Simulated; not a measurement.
Computed results, one entry a study.

**ZrS2 (2H monolayer): band gap by G0W0 on HSE06**

The cell holds 3 atoms: 1 Zr and 2 S. Cell: a = 3.525 Å, b = 3.525 Å, c = 29.500 Å, α = 90.0°, β = 90.0°, γ = 120.0°. Vacuum lies along c.

```
method                                            : G0W0 on HSE06, plane waves, PAW; PAW set soft_1 (and 1 further level or step)
program                                           : unnamed code
settings of one run                               : cutoff 420 eV, 6×6×1 k-mesh, PAW set soft 1, empty bands 286, screening cutoff 54 eV, screening contour deformation, QP bands (v2, c2)
cost                                              : 2 runs, 5.6 min in all on 4 threads of Arm Neoverse V1, shared host (the runs of this entry)
notes                                             : In doubt: masses and optical values from hybrid runs of this build are listed as unsure (in some of the runs), which bears on the screening that GW takes from such a start. Values taken over the cell’s volume include its vacuum. The structure was relaxed with PBEsol. Limits: coarse mesh for a sheet; no spin-orbit coupling. No second run with other bands and screening cutoff is shown, so the distance to the basis limit is not known. On another start, G0W0@PBEsol runs of this series (6×6×1 mesh, soft_1 PAW; not shown as steps) give 2.222 eV with 113 bands and 27 eV, 2.208 eV with 298 bands and 54 eV and 2.285 eV with 627 bands and 90 eV. [rest of the remark cut]
HSE06 gap over mesh and listed points             : 1.800 eV, from k = (0.133, 0.133, 0.000) to k = (0.400, 0.000, 0.000)
G0W0@HSE06 gap over all 7 irreducible mesh points : 2.672 eV, from k = (0.167, 0.167, 0.000) to k = (0.000, -0.500, 0.000)
GW settings                                       : 6×6×1 mesh, 286 empty bands, screening to 54 eV, PAW set soft_1 files
known limits                                      : finite bands, screening cutoff and k mesh; no spin-orbit coupling in G0W0
```

Over all 7 irreducible mesh points the G0W0 gap is 2.672 eV, from k = (0.167, 0.167, 0.000) to k = (0.000, -0.500, 0.000). The HSE06 gap of this run on the mesh is 1.894 eV. The two states that bound the G0W0 gap lie that far apart at the start, so the correction of the gap is 2.672 − 1.894 = +0.778 eV. The valence state moves by −7.761 − (−7.614) = −0.147 eV and the conduction state by −5.089 − (−5.720) = +0.631 eV, on the run's own scale; how far single levels stand from their limit in bands is not shown.

[Paths, hosts, dates, memory and timing lines, banners, echoed tables and standing remarks are left out of the program output.]

[Logs are printed without paths, hosts, clocks, repeated set-up lines and the standing remarks that a program may print on its own settings, such as how far it seeks lower states.]

[Runs of the session that timed out or met a known fault of the program may be left out.]

[Cells called generated may have been cut or substituted from an entry of the Crystallography Open Database or the Materials Project.]

[Hosts, paths, dates, database ids (printed as entryN), source tags and the programs' standing remarks are cut or masked in the printed files.]
